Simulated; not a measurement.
# Nb (Im-3m): electron–phonon coupling and resistivity, part 3 of 4

Question: is the lattice of Nb (Im-3m) stable, and if so, what are its coupling constant and resistivity?

DFT PBE, scalar-relativistic, plane waves, PAW; PAW set soft_1.

So far, coupling constant λ: step 3 (electron–phonon run: q 2×2×2, k 6×6×6, scattering 12×12×12) 0.936; step 4 (k-mesh 9×9×9, scattering mesh 16×16×16, q mesh 3×3×3) 1.46. Also resistivity at 300 K (μΩ cm): step 3 11.8; step 4 18.8. The relaxed cell has a = 3.309 Å (conventional setting).

**5. Coupling and resistivity: q 4×4×4, k 12×12×12, scattering 20×20×20**

The next rung changes the q mesh, which sets the reach of the force constants and couplings; the k mesh of the density and its response; the scattering mesh, which samples the Fermi surface.

The input, input.yaml:

```yaml
crystal:
  lattice:
    - [-1.6544982031, 1.6544982031, 1.6544982031]
    - [1.6544982031, -1.6544982031, 1.6544982031]
    - [1.6544982031, 1.6544982031, -1.6544982031]
  atoms:
    - { symbol: Nb, position: [0.0, 0.0, 0.0] }
kpoints:
  mp_grid: { grid: [12, 12, 12] }
hamiltonian:
  xc: pbe
  pseudopotentials: { kind: paw, paw: { folder: soft_1 } }
scf:
  occupations: { method: methfessel_paxton, width: 0.2 }
output:
  eigenvalues: true
phonons:
  method: dfpt
  qmesh: [4, 4, 4]
  temperatures: { t_max: 1000, t_step: 50 }
  qpath:
    path:
      - [[0.0, 0.0, 0.0], [0.5, -0.5, 0.5], [0.0, 0.0, 0.5], [0.0, 0.0, 0.0], [0.25, 0.25, 0.25], [0.5, -0.5, 0.5]]
      - [[0.25, 0.25, 0.25], [0.0, 0.0, 0.5]]
    npoints: 10
  electrical_resistivity:
    mesh: [20, 20, 20]
    temperatures: [20.0, 50.0, 80.0, 100.0, 150.0, 200.0, 273.0, 300.0, 400.0, 500.0, 600.0, 800.0]
  superconductivity: { mesh: [20, 20, 20] }
```

Run with:

```sh
> dft run input.yaml --threads 8 --pin off --max-ram 20480MiB --backend cpu --events-out ev --progress --plain --runs-dir out
```

Numbers of over 12 decimals in the logs are rounded to 6 here.

The log of the run:

```text
[the first part of the log is left out]
  E_paw        = -3082.206665  (= ΣΔE_a)
  E_vpaw       = -117.805848  (= ΣTr[D̂ρ^β])
  E_aug_tail   = 0.000037  (compensation charges beyond the density's cutoff)
  E_ewald      = -1338.203400
  E_smearing   = 0.004022  (= −TS)
  E_closure    = -0.000000  (closes the sum)
  Σ components = -4552.325842   (vs F -4552.325842, Δ=0.00e0)
--- Band table (eV; the first three rows and the last of 72) ---
  k-point 0: bands = ["-36.6753", "-11.9960", "-11.9960", "-11.9960", "11.7755", "18.0382", "18.0382", "18.0382", "20.9283", "20.9283", "31.7966"]
  k-point 1: bands = ["-36.6595", "-12.0922", "-12.0253", "-11.9968", "12.0572", "17.8660", "17.9925", "18.3101", "20.6784", "20.9304", "32.0195"]
  k-point 2: bands = ["-36.6161", "-12.3492", "-12.1045", "-11.9990", "12.8117", "17.4329", "17.7796", "19.1025", "20.3504", "20.9642", "32.3727"]
  k-point 71: bands = ["-36.2653", "-12.9095", "-12.9095", "-12.9095", "13.9819", "13.9819", "23.2373", "23.2373", "23.2373", "26.6947", "26.6947"]
--- Phonons (Γ-DFPT): 1 representative perturbation + reference (Σ response iterations 4) ---
  ASR residual: 7.703e-5 → 0.000e0 eV/Å²; symmetrization residual: 3.110e-13 eV/Å²
  ASR residual per site (eV/Å²): 7.70e-5
  Γ frequencies (cm⁻¹): 0.00 0.00 0.00
--- Phonons (arbitrary-q DFPT): 8 irreducible q on the 4×4×4 mesh ---
  q = [0.0000, 0.0000, 0.0000] (star 1, of the zone-centre solve; hermiticity 4.18e-10, symmetrization 3.99e-9): -0.00 -0.00 -0.00
  q = [0.0000, 0.0000, 0.2500] (star 12, 2 solved perturbations in 1446 linear systems a pass and spin channel, the states on 936 of 1728 k-point pairs; hermiticity 9.71e-15, symmetrization 1.08e-13): 77.74 94.70 137.00
  q = [0.0000, 0.0000, -0.5000] (star 6, 2 solved perturbations in 756 linear systems a pass and spin channel, the states on 476 of 1728 k-point pairs; hermiticity 2.74e-8, symmetrization 1.76e-8): 150.96 182.37 192.10
  q = [0.0000, 0.2500, 0.2500] (star 24, 2 solved perturbations in 2664 linear systems a pass and spin channel, the states on 1728 of 1728 k-point pairs; hermiticity 1.33e-9, symmetrization 3.74e-14): 125.19 130.92 199.01
  q = [0.2500, 0.2500, 0.2500] (star 2, 1 solved perturbation on 262 of 1728 k-point pairs; hermiticity 1.42e-14, symmetrization 1.48e-13): 186.66 186.66 186.66
  q = [0.2500, 0.2500, -0.2500] (star 6, 2 solved perturbations in 804 linear systems a pass and spin channel, the states on 510 of 1728 k-point pairs; hermiticity 9.52e-11, symmetrization 2.69e-11): 112.28 112.28 197.69
  q = [0.2500, -0.5000, -0.5000] (star 12, 2 solved perturbations in 1446 linear systems a pass and spin channel, the states on 936 of 1728 k-point pairs; hermiticity 4.26e-9, symmetrization 1.12e-9): 137.85 191.72 192.39
  q = [-0.5000, -0.5000, -0.5000] (star 1, 1 solved perturbation on 163 of 1728 k-point pairs; hermiticity 3.67e-11, symmetrization 1.83e-11): 216.06 216.06 216.06
  sum rule: each row above includes the acoustic sum rule's correction from the zone centre's row sums; it moved no ω² by more than (0.47 cm⁻¹)²
  mesh force constants: q→R imaginary residual 0.00e0; ASR residual 7.703e-5 → 0.000e0 eV/Å²; symmetrization residual 1.998e-15 eV/Å²
  interpolated dispersion: 62 rows × 3 modes
  density of states and harmonic sums: on the 28×28×28 q-mesh, interpolated from the force constants of a 4×4×4 supercell (no non-analytic term)
  largest difference from the sums on the solved wave vectors: F 1.58e-2 eV, S 1.84e-5 and C_V 3.67e-6 eV/K
  zero-point energy: 0.027364 eV/cell   skipped modes (ω ≤ 0): 22, of them read as no rigid motion or as one in doubt: 19 (1.640e-2 modes/cell left out, lowest -21.23 cm⁻¹)   left out of the sums: 5.51e-3 of the cell's modes: C_V's classical limit lies that fraction below 3 k_B per atom; for a crystal, a wire or a layer, F and S can be off by more, and a phonons.interpolated_qmesh denser along its periods is the remedy for the sampling
Error: electrical resistivity: the phonon self-energy gives or leaves a mode of imaginary frequency on the scattering mesh, on its own coarse k mesh or nearer the zone's centre than that mesh's first points: phonons.electron_occupations: off takes the phonons by Fourier interpolation alone, which works only if that leaves every mode real on the scattering mesh; apart from that, the mode of lowest frequency at the wavevector [0.1000, 0.1000, -0.1000] is imaginary, -21.98 cm⁻¹ (written negative): every mode at the wavevectors of the force constants' own supercell is real, and this one is interpolated between them; [rest of the remark cut]
The harmonic force constants that this run solved are whole in <dir>
```

Elapsed: 50 s, on 8 threads of Arm Neoverse V1, shared host; peak memory 2.9 GiB.

The run ended with an error.

The program's message: “electrical resistivity: the phonon self-energy gives or leaves a mode of imaginary frequency on the scattering mesh, on its own coarse k mesh or nearer the zone's centre than that mesh's first points: …”

The self-energy step leaves a mode imaginary somewhere between the solved wavevectors, and the run stops; that can be an artefact of the interpolation at long waves.

**6. Resistivity: phonons by Fourier interpolation alone**

The run is repeated with Fourier-interpolated phonons, which need no self-energy step.

input.yaml: that of step 5 with these lines changed.

```diff
@@ -29 +29,2 @@
   superconductivity: { mesh: [20, 20, 20] }
+  electron_occupations: "off"
```

The log of the run:

```text
[the first part of the log is left out]
  E_paw        = -3082.206665  (= ΣΔE_a)
  E_vpaw       = -117.805848  (= ΣTr[D̂ρ^β])
  E_aug_tail   = 0.000037  (compensation charges beyond the density's cutoff)
  E_ewald      = -1338.203400
  E_smearing   = 0.004022  (= −TS)
  E_closure    = -0.000000  (closes the sum)
  Σ components = -4552.325842   (vs F -4552.325842, Δ=0.00e0)
--- Band table (eV; the first three rows and the last of 72) ---
  k-point 0: bands = ["-36.6753", "-11.9960", "-11.9960", "-11.9960", "11.7755", "18.0382", "18.0382", "18.0382", "20.9283", "20.9283", "31.7966"]
  k-point 1: bands = ["-36.6595", "-12.0922", "-12.0253", "-11.9968", "12.0572", "17.8660", "17.9925", "18.3101", "20.6784", "20.9304", "32.0195"]
  k-point 2: bands = ["-36.6161", "-12.3492", "-12.1045", "-11.9990", "12.8117", "17.4329", "17.7796", "19.1025", "20.3504", "20.9642", "32.3727"]
  k-point 71: bands = ["-36.2653", "-12.9095", "-12.9095", "-12.9095", "13.9819", "13.9819", "23.2373", "23.2373", "23.2373", "26.6947", "26.6947"]
--- Phonons (Γ-DFPT): 1 representative perturbation + reference (Σ response iterations 4) ---
  ASR residual: 7.703e-5 → 0.000e0 eV/Å²; symmetrization residual: 3.110e-13 eV/Å²
  ASR residual per site (eV/Å²): 7.70e-5
  Γ frequencies (cm⁻¹): 0.00 0.00 0.00
--- Phonons (arbitrary-q DFPT): 8 irreducible q on the 4×4×4 mesh ---
  q = [0.0000, 0.0000, 0.0000] (star 1, of the zone-centre solve; hermiticity 4.18e-10, symmetrization 3.99e-9): -0.00 -0.00 -0.00
  q = [0.0000, 0.0000, 0.2500] (star 12, 2 solved perturbations in 1446 linear systems a pass and spin channel, the states on 936 of 1728 k-point pairs; hermiticity 9.71e-15, symmetrization 1.08e-13): 77.74 94.70 137.00
  q = [0.0000, 0.0000, -0.5000] (star 6, 2 solved perturbations in 756 linear systems a pass and spin channel, the states on 476 of 1728 k-point pairs; hermiticity 2.74e-8, symmetrization 1.76e-8): 150.96 182.37 192.10
  q = [0.0000, 0.2500, 0.2500] (star 24, 2 solved perturbations in 2664 linear systems a pass and spin channel, the states on 1728 of 1728 k-point pairs; hermiticity 1.33e-9, symmetrization 3.74e-14): 125.19 130.92 199.01
  q = [0.2500, 0.2500, 0.2500] (star 2, 1 solved perturbation on 262 of 1728 k-point pairs; hermiticity 1.42e-14, symmetrization 1.48e-13): 186.66 186.66 186.66
  q = [0.2500, 0.2500, -0.2500] (star 6, 2 solved perturbations in 804 linear systems a pass and spin channel, the states on 510 of 1728 k-point pairs; hermiticity 9.52e-11, symmetrization 2.69e-11): 112.28 112.28 197.69
  q = [0.2500, -0.5000, -0.5000] (star 12, 2 solved perturbations in 1446 linear systems a pass and spin channel, the states on 936 of 1728 k-point pairs; hermiticity 4.26e-9, symmetrization 1.12e-9): 137.85 191.72 192.39
  q = [-0.5000, -0.5000, -0.5000] (star 1, 1 solved perturbation on 163 of 1728 k-point pairs; hermiticity 3.67e-11, symmetrization 1.83e-11): 216.06 216.06 216.06
  sum rule: each row above includes the acoustic sum rule's correction from the zone centre's row sums; it moved no ω² by more than (0.47 cm⁻¹)²
  mesh force constants: q→R imaginary residual 0.00e0; ASR residual 7.703e-5 → 0.000e0 eV/Å²; symmetrization residual 1.998e-15 eV/Å²
  interpolated dispersion: 62 rows × 3 modes
  density of states and harmonic sums: on the 28×28×28 q-mesh, interpolated from the force constants of a 4×4×4 supercell (no non-analytic term)
  largest difference from the sums on the solved wave vectors: F 1.58e-2 eV, S 1.84e-5 and C_V 3.67e-6 eV/K
  zero-point energy: 0.027364 eV/cell   skipped modes (ω ≤ 0): 22, of them read as no rigid motion or as one in doubt: 19 (1.640e-2 modes/cell left out, lowest -21.23 cm⁻¹)   left out of the sums: 5.51e-3 of the cell's modes: C_V's classical limit lies that fraction below 3 k_B per atom; for a crystal, a wire or a layer, F and S can be off by more, and a phonons.interpolated_qmesh denser along its periods is the remedy for the sampling
Error: electrical resistivity: the mode of lowest frequency at the wavevector [0.1000, 0.1000, -0.1000] is imaginary, -21.98 cm⁻¹ (written negative): every mode at the wavevectors of the force constants' own supercell is real, and this one is interpolated between them; take force constants of more repeats (phonons.supercell, under dfpt phonons.qmesh), or, with a block electrical_resistivity or superconductivity, name a file of force constants under which the crystal is stable (phonons.electron_phonon_force_constants)
The harmonic force constants that this run solved are whole in <dir>
```

Wall time 21 s (8 threads); peak memory 1 GiB.

The run ended with an error.

The program's message: “electrical resistivity: the mode of lowest frequency at the wavevector [0.1000, 0.1000, -0.1000] is imaginary, -21.98 cm⁻¹ (written negative): every mode at the wavevectors of the force constants' own …”

The run stops because a mode is imaginary on the scattering mesh, where no scattering rate is defined; denser k meshes, other smearings and, between solved wavevectors, finer q meshes show whether the instability is real.

**7. Resistivity: q 6×6×6, k 18×18×18, scattering 24×24×24**

The next rung changes the q mesh, which sets the reach of the force constants and couplings; the k mesh of the density and its response; the scattering mesh, which samples the Fermi surface.

input.yaml, the sections that differ from step 6:

```yaml
kpoints:
  mp_grid: { grid: [18, 18, 18] }
phonons:
  method: dfpt
  qmesh: [6, 6, 6]
  temperatures: { t_max: 1000, t_step: 50 }
  qpath:
    path:
      - [[0.0, 0.0, 0.0], [0.5, -0.5, 0.5], [0.0, 0.0, 0.5], [0.0, 0.0, 0.0], [0.25, 0.25, 0.25], [0.5, -0.5, 0.5]]
      - [[0.25, 0.25, 0.25], [0.0, 0.0, 0.5]]
    npoints: 10
  electrical_resistivity:
    mesh: [24, 24, 24]
    temperatures: [20.0, 50.0, 80.0, 100.0, 150.0, 200.0, 273.0, 300.0, 400.0, 500.0, 600.0, 800.0]
  superconductivity: { mesh: [24, 24, 24] }
# crystal, hamiltonian, scf, output: as in step 6
```

The log of the run:

```text
[...]
Crystal: 1 atoms, lattice volume = 18.116 Å³
Basis set: ecut = 420 eV, 369 PW (Γ), exchange–correlation on 40×40×40 points (8 copies of the dense FFT grid, shifted against one another)
Bands: 11, of which v1, the nominal top of the filled ones, is band 7 counted from 1 (6 counted from 0)
Symmetry: 48 space group operations
k-points: 195 of 5832
[...]
0.20     10.168        10.951         9.967         9.980        10.206        10.207         10.208
[...]
converged in the mesh: between neighbouring meshes, the two finest first, λ moves by 0.75 % and 11.19 % and the anisotropic transition temperature over the full bandwidth at μ* = 0.13 by 0.19 % and 8.19 %; converged means that the two finest part by at most 2.00 % and 5.00 %
  vibrations of 216 cells: unjudged by the run; compare a larger repeat
[...]
[key lines of the parts left out:]
SCF converged after 8 iterations
Free energy (F): -4552.314947 eV
Fermi energy:    17.655084 eV
```

It took 8.6 min on 8 threads; peak memory 8.1 GiB; 63 min of CPU time.

Numbers from this step:

| Item | Value |
| --- | --- |
| zero point energy | 0.02586 eV/cell |
| highest frequency, solved or plainly interpolated | 212.7 cm⁻¹ |
| Debye temperature (second moment) | 269 K |
| resistivity at 300 K | 17.73 μΩ cm |
| coupling constant λ | 1.394 |
| density of states at the Fermi level | 0.7432 states/eV a spin and cell |
| log mean phonon energy ħω_log | 12.05 meV |
| transport coupling constant λ_tr | 1.276, 1.276, 1.276 (xx, yy, zz) |
| Drude plasma energy | 9.078, 9.078, 9.078 eV (xx, yy, zz) |
| resistivity times mean free path | 3.967, 3.967, 3.967 × 10⁻¹⁶ Ω m² (xx, yy, zz) |
| second-moment phonon energy ħω₂ | 15.46 meV |
| coupling λ by branch | 0.697, 0.394, 0.303 (branches by rank of frequency) |

Some states were left unconverged by the eigensolver. By its own test the run is not converged in the mesh. λ = 1.39 and 17.7 μΩ cm at 300 K, against 1.46 and 18.8 in the run with q 3×3×3, k 9×9×9, scattering 16×16×16 (-4.7 % and -5.8 %).

(Continued in part 4 of 4.)

[Logs are printed without paths, hosts, clocks, repeated set-up lines and the standing remarks that a program may print on its own settings, such as how far it seeks lower states.]

[Hosts, paths, dates, database ids (printed as entryN), source tags and the programs' standing remarks are cut or masked in the printed files.]
